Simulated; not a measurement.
# How fast states decay through TeSO6, part 2 of 4

Aim: relax a made-up compound, TeSO6, and see how good a tunnel barrier it would be. It is built by putting S for part of the Te in the TeO3 structure of space group C2/m, with the volume rescaled by atomic radii. The parent structure comes from the Materials Project.

r2SCAN DFT, plane waves, PAW files (the session's first sound run).

So far. Step 2 (Cell and atoms at rest): The largest force component on a free atom ends at 0.0041 eV/Å.

The structure was built from a prototype and need not be the compound's stable phase.

### 3. Band edges

The energy window and the wavevectors of the next steps follow from the band edges, so these are searched first, off the mesh as well.

input.yaml

```yaml
crystal:
  lattice:
    - [2.4032201949, -4.1613108459, -0.0418996167]
    - [2.4032201949, 4.1613108459, -0.0418996167]
    - [-1.600905669, 0.0, 4.8796266623]
  atoms:
    - { symbol: Te, position: [0.1665429823, 0.8334570177, 0.0] }
    - { symbol: S, position: [0.8335296977, 0.1664703023, 0.0] }
    - { symbol: O, position: [0.0333171144, 0.3878487214, 0.7958836144] }
    - { symbol: O, position: [0.1765535499, 0.2168498538, 0.2059504887] }
    - { symbol: O, position: [0.9267880967, 0.5320328658, 0.2061488381] }
    - { symbol: O, position: [0.4679671342, 0.0732119033, 0.7938511619] }
    - { symbol: O, position: [0.6121512786, 0.9666828856, 0.2041163856] }
    - { symbol: O, position: [0.7831501462, 0.8234464501, 0.7940495113] }
kpoints:
  mp_grid: { grid: [6, 6, 6] }
  band_path: { path: [VBM, CBM], npoints: 30 }
scf:
  occupations: { method: fixed }
hamiltonian:
  xc: r2scan
output:
  eigenvalues: true
  write_potential: true
  write_density: true
  volumetric_format: npy
  elf: true
```

On the command line:

```bash
$ dft run input.yaml --threads 2 --pin off --max-ram 4096MiB --backend cpu --events-out ev --progress --plain --runs-dir out
```

Numbers of over 12 decimals in the logs are rounded to 6 here.

The log of the run:

```text
[...]
Crystal: 8 atoms, lattice volume = 97.040 Å³
Basis set: ecut = 500 eV, 2461 PW (Γ), exchange–correlation on 144×144×160 points (64 copies of the dense FFT grid, shifted against one another)
Bands: 37, of which v1, the nominal top of the filled ones, is band 29 counted from 1 (28 counted from 0)
Symmetry: 2 space group operations
[...]
k-points: 68 of 216 (time reversal used)
[...]
SCF iter   1: F=—  HF=-11302.039591 eV  |F-HF|=—  |Δ(HF+E_count)|=         —  Δρ=1.40e-2  dr2=1.96e-1  dr2_τ=6.24e-1  ethr=1.77e-3  ⟨swp⟩=5.0  Hψ=10659  notcnv=0  defer=408
[...]
SCF iter   8: F=-11302.199024 eV  HF=-11302.199024 eV  |F-HF|=2.36e-8  |Δ(HF+E_count)|=   5.92e-8  Δρ=7.58e-6  dr2=4.83e-8  dr2_τ=4.44e-9  ethr=1.72e-10  ⟨swp⟩=11.3  Hψ=11970  notcnv=0
SCF 1 converged in 8 iterations: F = -11302.199024 eV  dr2 = 4.83e-8
[...]
NSCF: frozen V_eff on 68 k-points
[...]
SCF converged after 8 iterations
Free energy (F): -11302.199024 eV
[...]
Internal energy: -11302.199024 eV  (E = F + TS)
E sigma→0 (E₀):  -11302.199024 eV
Fermi energy:    4.514847 eV
[...]
--- Band table (eV; the first three rows and the last of 68) ---
  k-point 0: bands = [... 25 lower, 3.6042, 3.8492, 4.1956, 4.2450, 7.7256, 10.3825, 11.3978, 13.9657, ... 4 higher]
  k-point 1: bands = [... 25 lower, 3.5682, 3.6603, 4.2160, 4.2309, 7.8437, 10.4252, 11.3819, 14.0241, ... 4 higher]
  k-point 2: bands = [... 25 lower, 3.5517, 3.5820, 4.2131, 4.2473, 8.0385, 10.5407, 11.3318, 14.0361, ... 4 higher]
  k-point 67: bands = [... 25 lower, 3.5337, 4.1215, 4.1641, 4.3388, 9.0554, 10.4975, 11.9564, 13.4612, ... 4 higher]
```

Wall time 63 s (2 threads of Arm Neoverse V2, shared host); peak memory 0.66 GiB.

Reading the cycles: dr2 is the Hartree energy of the density residual (eV), the measure of convergence; HF is the Harris–Foulkes estimate of the energy, which meets the free energy F at convergence.

This step gave:

| Quantity | Value |
| --- | --- |
| Fermi energy | 4.515 eV |
| gap on the k-mesh | 3.211 eV |
| gap on path | 3.211 eV, by band count; negative where bands overlap |
| direct gap on path | 3.481 eV |
| edge places on path | 0, 1.148 1/A along the path |

Electronic bands along the path, in eV, zero at the Fermi level (highest filled level under fixed occupations); v1 is the highest filled band, c1 the lowest empty one:

```
  point     v4     v3     v2     v1    c1    c2    c3
    VBM  -1.00  -0.26  -0.14   0.00  4.59  5.81  7.21
halfway  -0.89  -0.63  -0.20  -0.17  4.24  6.12  7.18
    CBM  -0.91  -0.67  -0.32  -0.27  3.21  5.87  6.88
```

Electrostatic potential energy in the ab plane of the conventional cell at fractional z = 0.000, with atoms of Te and S within 0.2 Å of it. With pseudopotentials it is smooth inside the atoms' cores, unlike the true potential.

Values in eV, 24 rows by 14 columns, each cell a mean:
```
 -6  -2   4   8  11  12  13  13  12  11  10   6   1  -4
-12 -14  -6   4   9  11  12  12  12  10   7   0 -12 -14
 27   4 -14  -1   7  10  11  11  11   9   4 -10  -9  20
 39  26 -12  -5   5   8   9   9   9   7   1 -13   6  38
 37  19 -13  -5   3   4   4   3   4   4   0 -13   0  34
  5  -9 -12  -1   2  -4 -14 -17  -9   0   1  -6 -14   0
-13  -9  -1   2  -2 -21 -34 -34 -30 -10   1   1  -6 -12
  2   4   5   4  -7 -31 -31 -27 -35 -18   1   5   5   3
  9   9   9   6  -4 -28 -34 -31 -34 -15   3   8   9   9
 12  11  11   8   3 -12 -28 -31 -21  -3   7  10  11  12
 13  12  12  10   7   1  -4  -6  -1   4   9  11  12  12
 13  13  12  10   7   4   2   2   3   6   9  11  12  13
 13  12  11  10   6   1  -4  -6  -2   4   8  11  12  13
 12  12  10   7   0 -12 -14 -12 -14  -6   4   9  11  12
 11  11   9   4 -10  -9  20  27   4 -14  -1   7  10  11
  9   9   7   1 -13   6  38  39  26 -12  -5   5   8   9
  3   4   4   0 -13   0  34  37  19 -13  -5   3   4   4
-17  -9   0   1  -6 -14   0   5  -9 -12  -1   2  -4 -14
-34 -30 -10   1   1  -6 -12 -13  -9  -1   2  -2 -21 -34
-27 -35 -18   1   5   5   3   2   4   5   4  -7 -31 -31
-31 -34 -15   3   8   9   9   9   9   9   6  -4 -28 -34
-31 -21  -3   7  10  11  12  12  11  11   8   3 -12 -28
 -6  -1   4   9  11  12  12  13  12  12  10   7   1  -4
  2   3   6   9  11  12  13  13  13  12  10   7   4   2
```
Columns run along a (4.8 Å; values clipped at the 3rd and 97th percentile), rows up along b (8.3 Å), edges of the conventional cell, whose origin can differ from the input's. Atoms in or near the plane, at fractional coordinates: Te at (0.00, 0.83), Te at (0.50, 0.33), S at (0.00, 0.17), S at (0.50, 0.67).

Valence density in the ab plane of the conventional cell at fractional z = 0.000, with atoms of Te and S within 0.2 Å of it. It is the smooth field of the valence electrons, not physical close to the nuclei.

Values in e/Å³, 24 rows by 14 columns, each cell a mean:
```
 0  0  0  0  0  0  0  0  0  0  0  0  0  0
 1  1  0  0  0  0  0  0  0  0  0  0  1  1
 8  4  1  0  0  0  0  0  0  0  0  0  2  6
15  8  1  0  0  0  0  0  0  0  0  1  4 13
13  6  1  0  0  0  0  0  0  0  0  1  3 10
 4  2  1  0  0  1  1  1  1  1  0  0  1  3
 1  1  0  0  1  1  1  1  1  1  0  0  0  1
 0  0  0  0  1  1  1  0  1  1  1  0  0  0
 0  0  0  0  1  1  1  1  1  1  0  0  0  0
 0  0  0  0  0  1  1  1  1  1  0  0  0  0
 0  0  0  0  0  0  1  1  1  0  0  0  0  0
 0  0  0  0  0  0  0  0  0  0  0  0  0  0
 0  0  0  0  0  0  0  0  0  0  0  0  0  0
 0  0  0  0  0  1  1  1  1  0  0  0  0  0
 0  0  0  0  0  2  6  8  4  1  0  0  0  0
 0  0  0  0  1  4 13 15  8  1  0  0  0  0
 0  0  0  0  1  3 10 13  6  1  0  0  0  0
 1  1  1  0  0  1  3  4  2  1  0  0  1  1
 1  1  1  0  0  0  1  1  1  0  0  1  1  1
 0  1  1  1  0  0  0  0  0  0  0  1  1  1
 1  1  1  0  0  0  0  0  0  0  0  1  1  1
 1  1  1  0  0  0  0  0  0  0  0  0  1  1
 1  1  0  0  0  0  0  0  0  0  0  0  0  1
 0  0  0  0  0  0  0  0  0  0  0  0  0  0
```
Columns run along a (4.8 Å), rows up along b (8.3 Å), edges of the conventional cell, whose origin can differ from the input's. Atoms in or near the plane, at fractional coordinates: Te at (0.00, 0.83), Te at (0.50, 0.33), S at (0.00, 0.17), S at (0.50, 0.67).

ELF in the ab plane of the conventional cell at fractional z = 0.000, with atoms of Te and S within 0.2 Å of it. It is the smooth field of the valence electrons, not physical close to the nuclei.

Values, 24 rows by 14 columns, each cell a mean:
```
0.18 0.26 0.31 0.21 0.07 0.02 0.01 0.01 0.01 0.04 0.14 0.28 0.29 0.21
0.25 0.28 0.26 0.16 0.07 0.05 0.03 0.02 0.04 0.06 0.11 0.22 0.28 0.26
0.09 0.19 0.27 0.22 0.19 0.17 0.07 0.04 0.13 0.19 0.20 0.25 0.25 0.12
0.10 0.08 0.27 0.28 0.31 0.28 0.13 0.08 0.21 0.31 0.29 0.28 0.18 0.03
0.05 0.12 0.26 0.23 0.25 0.30 0.25 0.22 0.29 0.28 0.23 0.25 0.20 0.05
0.18 0.25 0.24 0.15 0.19 0.38 0.46 0.44 0.45 0.27 0.14 0.19 0.26 0.21
0.26 0.29 0.26 0.18 0.27 0.48 0.39 0.31 0.48 0.38 0.19 0.22 0.29 0.27
0.17 0.27 0.33 0.29 0.42 0.48 0.15 0.05 0.34 0.50 0.32 0.31 0.32 0.21
0.08 0.19 0.28 0.26 0.38 0.47 0.23 0.15 0.37 0.46 0.29 0.27 0.26 0.12
0.03 0.08 0.11 0.11 0.23 0.45 0.48 0.46 0.50 0.34 0.14 0.10 0.11 0.05
0.01 0.02 0.04 0.09 0.22 0.34 0.35 0.33 0.36 0.28 0.14 0.05 0.03 0.02
0.01 0.01 0.04 0.16 0.30 0.28 0.18 0.14 0.23 0.31 0.24 0.08 0.02 0.01
0.01 0.01 0.04 0.14 0.28 0.29 0.21 0.18 0.26 0.31 0.21 0.07 0.02 0.01
0.02 0.04 0.06 0.11 0.22 0.28 0.26 0.25 0.28 0.26 0.16 0.07 0.05 0.03
0.04 0.13 0.19 0.20 0.25 0.25 0.12 0.09 0.19 0.27 0.22 0.19 0.17 0.07
0.08 0.21 0.31 0.29 0.28 0.18 0.03 0.10 0.08 0.27 0.28 0.31 0.28 0.13
0.22 0.29 0.28 0.23 0.25 0.20 0.05 0.05 0.12 0.26 0.23 0.25 0.30 0.25
0.44 0.45 0.27 0.14 0.19 0.26 0.21 0.18 0.25 0.24 0.15 0.19 0.38 0.46
0.31 0.48 0.38 0.19 0.22 0.29 0.27 0.26 0.29 0.26 0.18 0.27 0.48 0.39
0.05 0.34 0.50 0.32 0.31 0.32 0.21 0.17 0.27 0.33 0.29 0.42 0.48 0.15
0.15 0.37 0.46 0.29 0.27 0.26 0.12 0.08 0.19 0.28 0.26 0.38 0.47 0.23
0.46 0.50 0.34 0.14 0.10 0.11 0.05 0.03 0.08 0.11 0.11 0.23 0.45 0.48
0.33 0.36 0.28 0.14 0.05 0.03 0.02 0.01 0.02 0.04 0.09 0.22 0.34 0.35
0.14 0.23 0.31 0.24 0.08 0.02 0.01 0.01 0.01 0.04 0.16 0.30 0.28 0.18
```
Columns run along a (4.8 Å), rows up along b (8.3 Å), edges of the conventional cell, whose origin can differ from the input's. Atoms in or near the plane, at fractional coordinates: Te at (0.00, 0.83), Te at (0.50, 0.33), S at (0.00, 0.17), S at (0.50, 0.67).

The searched edges give 3.21 eV, as on the mesh.

### 4. Complex bands, plane (010)

This step: r2SCAN DFT, plane waves, PAW files; complex bands by layer matching along the plane's normal.

The same crystal is laid in a cell whose first two vectors span the (010) plane (indices of the standard conventional cell, whose axes can be ordered otherwise than in the bulk input). At fixed energy and wavevector in the plane the solver finds all kz, real and complex. A few wavevectors are listed, (0, 0), (0.3438, -0.3333) and (0.5, 0) in units of the plane's reciprocal vectors; the slowest state needn't be among them.

input.yaml

```yaml
crystal:
  lattice:
    - [5.135528729, 0.0, 0.0]
    - [-1.577942033, 4.540813856, 0.0]
    - [-0.788971016, 2.270406928, 4.161310846]
  atoms:
    - { symbol: Te, position: [0.0, 0.1665429823, 0.6669140354] }
    - { symbol: S, position: [0.0, 0.8335296977, 0.3329406046] }
    - { symbol: O, position: [0.7958836144, 0.0333171144, 0.354531607] }
    - { symbol: O, position: [0.2059504887, 0.1765535499, 0.0402963039] }
    - { symbol: O, position: [0.2061488381, 0.9267880967, 0.6052447691] }
    - { symbol: O, position: [0.7938511619, 0.4679671342, 0.6052447691] }
    - { symbol: O, position: [0.2041163856, 0.6121512786, 0.354531607] }
    - { symbol: O, position: [0.7940495113, 0.7831501462, 0.0402963039] }
kpoints:
  mp_grid: { grid: [6, 6, 6] }
scf:
  occupations: { method: fixed }
hamiltonian:
  xc: r2scan
output:
  eigenvalues: true
  transmission:
    leads: [[0, 0]]
    kpoints: [[0.0, 0.0], [0.3438, -0.3333], [0.5, 0.0]]
    e_range: [-1.0, 4.21]
    de: 0.1
```

The log of the run:

```text
[...]
Crystal: 8 atoms, lattice volume = 97.040 Å³
Basis set: ecut = 500 eV, 2461 PW (Γ), exchange–correlation on 160×144×144 points (64 copies of the dense FFT grid, shifted against one another)
Bands: 37, of which v1, the nominal top of the filled ones, is band 29 counted from 1 (28 counted from 0)
Symmetry: 2 space group operations
[...]
k-points: 68 of 216 (time reversal used)
[...]
SCF iter   1: F=—  HF=-11302.039585 eV  |F-HF|=—  |Δ(HF+E_count)|=         —  Δρ=1.40e-2  dr2=1.96e-1  dr2_τ=6.24e-1  ethr=1.77e-3  ⟨swp⟩=5.0  Hψ=10722  notcnv=0  defer=408
[...]
SCF iter   8: F=-11302.199024 eV  HF=-11302.199023 eV  |F-HF|=2.34e-8  |Δ(HF+E_count)|=   5.93e-8  Δρ=7.57e-6  dr2=4.80e-8  dr2_τ=4.41e-9  ethr=1.72e-10  ⟨swp⟩=11.4  Hψ=11965  notcnv=0
SCF 1 converged in 8 iterations: F = -11302.199024 eV  dr2 = 4.80e-8
[...]
transmission: 6 of 18 steps passed
transmission: 12 of 18 steps passed
transmission: 18 of 18 steps passed
SCF converged after 8 iterations
Free energy (F): -11302.199024 eV
[...]
Internal energy: -11302.199024 eV  (E = F + TS)
E sigma→0 (E₀):  -11302.199024 eV
Fermi energy:    4.514847 eV
[...]
--- Band table (eV; the first three rows and the last of 68) ---
  k-point 0: bands = [... 25 lower, 3.6042, 3.8492, 4.1956, 4.2450, 7.7256, 10.3825, 11.3978, 13.9657, ... 4 higher]
  k-point 1: bands = [... 25 lower, 3.6353, 3.9106, 4.2710, 4.3631, 8.1726, 10.4206, 11.5857, 13.7222, ... 4 higher]
  k-point 2: bands = [... 25 lower, 3.8096, 4.1002, 4.2971, 4.4493, 8.7851, 10.4291, 11.8560, 13.6316, ... 4 higher]
  k-point 67: bands = [... 25 lower, 3.5299, 4.1658, 4.4128, 4.4736, 9.0287, 10.3288, 11.7775, 13.0930, ... 4 higher]
--- Transmission ---
  basis      : 243 plane waves across, 6 finite elements along
  points     : 3, as listed
  energies   : 53 from -1.000000 to 4.200000 eV about the Fermi level, 0.100000 eV apart; the leads are filled to 1.605367 eV, and channels, transmission and decay are at 1.600000 eV
  crystal 0  : O6S1Te1, at the sites [0, 0], period 4.1613 Å: whole cells are its period
    offset         : up to 0.0000 Å between an atom of the period and one for which it stands
    channels       : 0.000000e0 a spin
    conductance    : none, the energies end too early or step too widely for 300 K: set another output.transmission.e_range or a lower de, or, where they end at an eighth of basis.ecutwfc, a higher one
    slowest decay  : 0.2989 /Å at (0.0000, 0.0000)
```

The job ended after 58 s (2 threads; peak memory 0.91 GiB).

This step gave:

- level to which the leads are filled: 1.605 eV from the Fermi level
- decay constant at the filling level, zone centre: 0.2989 Å⁻¹
- decay constant at the filling level, slowest listed point: 0.2989 Å⁻¹

K parallel (0, 0); values up to 1.5 1/Å, a degenerate pair printed once or twice; energies at which all values exceed this have no row. Im kz of the slowest decaying states against energy, zero at the highest filled level on the SCF mesh:

```
energy (eV)  decay 1 (Å⁻¹)  decay 2 (Å⁻¹)  decay 3 (Å⁻¹)  decay 4 (Å⁻¹)
      -1.00          0.153          0.193          0.207          0.381
      -0.70          0.132          0.149          0.240          0.431
      -0.50          0.149          0.166          0.256          0.384
      -0.20          0.141          0.226          0.321          0.402
       0.00          0.159          0.289          0.359          0.452
       0.30          0.292          0.374          0.474          0.657
       0.60          0.299          0.456          0.556          0.567
       0.80          0.303          0.497          0.562          0.606
       1.10          0.305          0.546          0.566          0.693
       1.30          0.305          0.571          0.574          0.811
       1.60          0.299          0.579          0.610          0.648
       1.90          0.287          0.587          0.620          0.643
       2.10          0.276          0.592          0.609          0.663
       2.40          0.251          0.598          0.598          0.694
       2.60          0.227          0.591          0.602          0.717
       2.90          0.173          0.583          0.609          0.757
       3.20         0.0330          0.574          0.618          0.713
       3.40          0.568          0.633          0.673          0.753
       3.70          0.558          0.632          0.731          0.748
       3.90          0.550          0.617          0.715          0.737
       4.20          0.537          0.591          0.688          0.721
```

K parallel (0.3438, -0.3333); values up to 1.5 1/Å, a degenerate pair printed once or twice; energies at which all values exceed this have no row. Table of Im kz of the slowest decaying states by energy, zero at the highest filled level on the SCF mesh:

```
energy (eV)  decay 1 (Å⁻¹)  decay 2 (Å⁻¹)  decay 3 (Å⁻¹)  decay 4 (Å⁻¹)
      -1.00         0.0413         0.0886          0.151          0.409
      -0.80          0.205          0.267          0.375          0.643
      -0.60          0.270          0.413          0.419          0.683
      -0.40          0.186          0.434          0.608          0.724
      -0.20         0.0833          0.122          0.432          0.595
       0.00         0.0276          0.168          0.208          0.432
       0.20          0.278          0.342          0.551          0.583
       0.50          0.346          0.450          0.620          0.660
       0.70          0.375          0.499          0.627          0.737
       0.90          0.397          0.537          0.629          0.816
       1.10          0.415          0.565          0.631          0.812
       1.30          0.430          0.585          0.636          0.808
       1.50          0.441          0.601          0.640          0.803
       1.70          0.451          0.613          0.644          0.799
       1.90          0.458          0.623          0.647          0.760
       2.10          0.464          0.630          0.650          0.736
       2.30          0.468          0.635          0.652          0.715
       2.50          0.470          0.638          0.653          0.695
       2.70          0.470          0.639          0.653          0.676
       3.00          0.466          0.637          0.647          0.652
       3.20          0.458          0.627          0.633          0.650
       3.40          0.445          0.607          0.627          0.648
       3.60          0.422          0.588          0.620          0.644
       3.80          0.383          0.569          0.611          0.640
       4.00          0.308          0.553          0.600          0.635
       4.20          0.103          0.539          0.590          0.629
```

K parallel (0.5, 0); values up to 1.5 1/Å, a degenerate pair printed once or twice; energies at which all values exceed this have no row. Table of Im kz of the slowest decaying states by energy, zero at the highest filled level on the SCF mesh:

```
energy (eV)  decay 1 (Å⁻¹)  decay 2 (Å⁻¹)  decay 3 (Å⁻¹)  decay 4 (Å⁻¹)
      -1.00          0.320          0.550          0.706          0.961
      -0.80          0.114          0.168          0.183          0.479
      -0.60          0.158          0.196          0.201          0.548
      -0.40         0.0530          0.154          0.170          0.500
      -0.20          0.144          0.183          0.357          0.611
       0.00          0.352          0.359          0.406          0.455
       0.20          0.324          0.420          0.463          0.535
       0.50          0.325          0.502          0.535          0.562
       0.70          0.330          0.541          0.549          0.623
       0.90          0.335          0.548          0.591          0.695
       1.10          0.338          0.556          0.632          0.770
       1.30          0.340          0.563          0.673          0.689
       1.50          0.339          0.570          0.654          0.719
       1.70          0.337          0.576          0.635          0.780
       1.90          0.333          0.581          0.622          0.829
       2.10          0.327          0.586          0.612          0.785
       2.30          0.318          0.590          0.604          0.761
       2.50          0.305          0.593          0.597          0.747
       2.70          0.289          0.591          0.596          0.737
       3.00          0.253          0.581          0.600          0.725
       3.20          0.217          0.575          0.602          0.718
       3.40          0.163          0.568          0.606          0.712
       3.60         0.0236          0.560          0.612          0.692
       3.80          0.552          0.637          0.699          0.800
       4.00          0.544          0.619          0.692          0.788
       4.20          0.534          0.599          0.685          0.774
```

At the listed wavevectors the last open channel is at -0.10 eV and the next at +3.30 eV on the grid. At +1.60 eV, the grid energy nearest the filling level (the middle of the gap on the SCF mesh), the slowest state at the listed wavevectors decays with κ = 0.299 Å⁻¹, its amplitude falling by e over 3.3 Å. Through 1 nm of this crystal that state's transmission falls by exp(−2 × 0.299 Å⁻¹ × 10 Å) = 0.0025.

[end of part 2 of 4]

[Logs are printed without paths, hosts, clocks, repeated set-up lines and the standing remarks that a program may print on its own settings, such as how far it seeks lower states.]

[Hosts, paths, dates, database ids (printed as entryN), source tags and the programs' standing remarks are cut or masked in the printed files.]
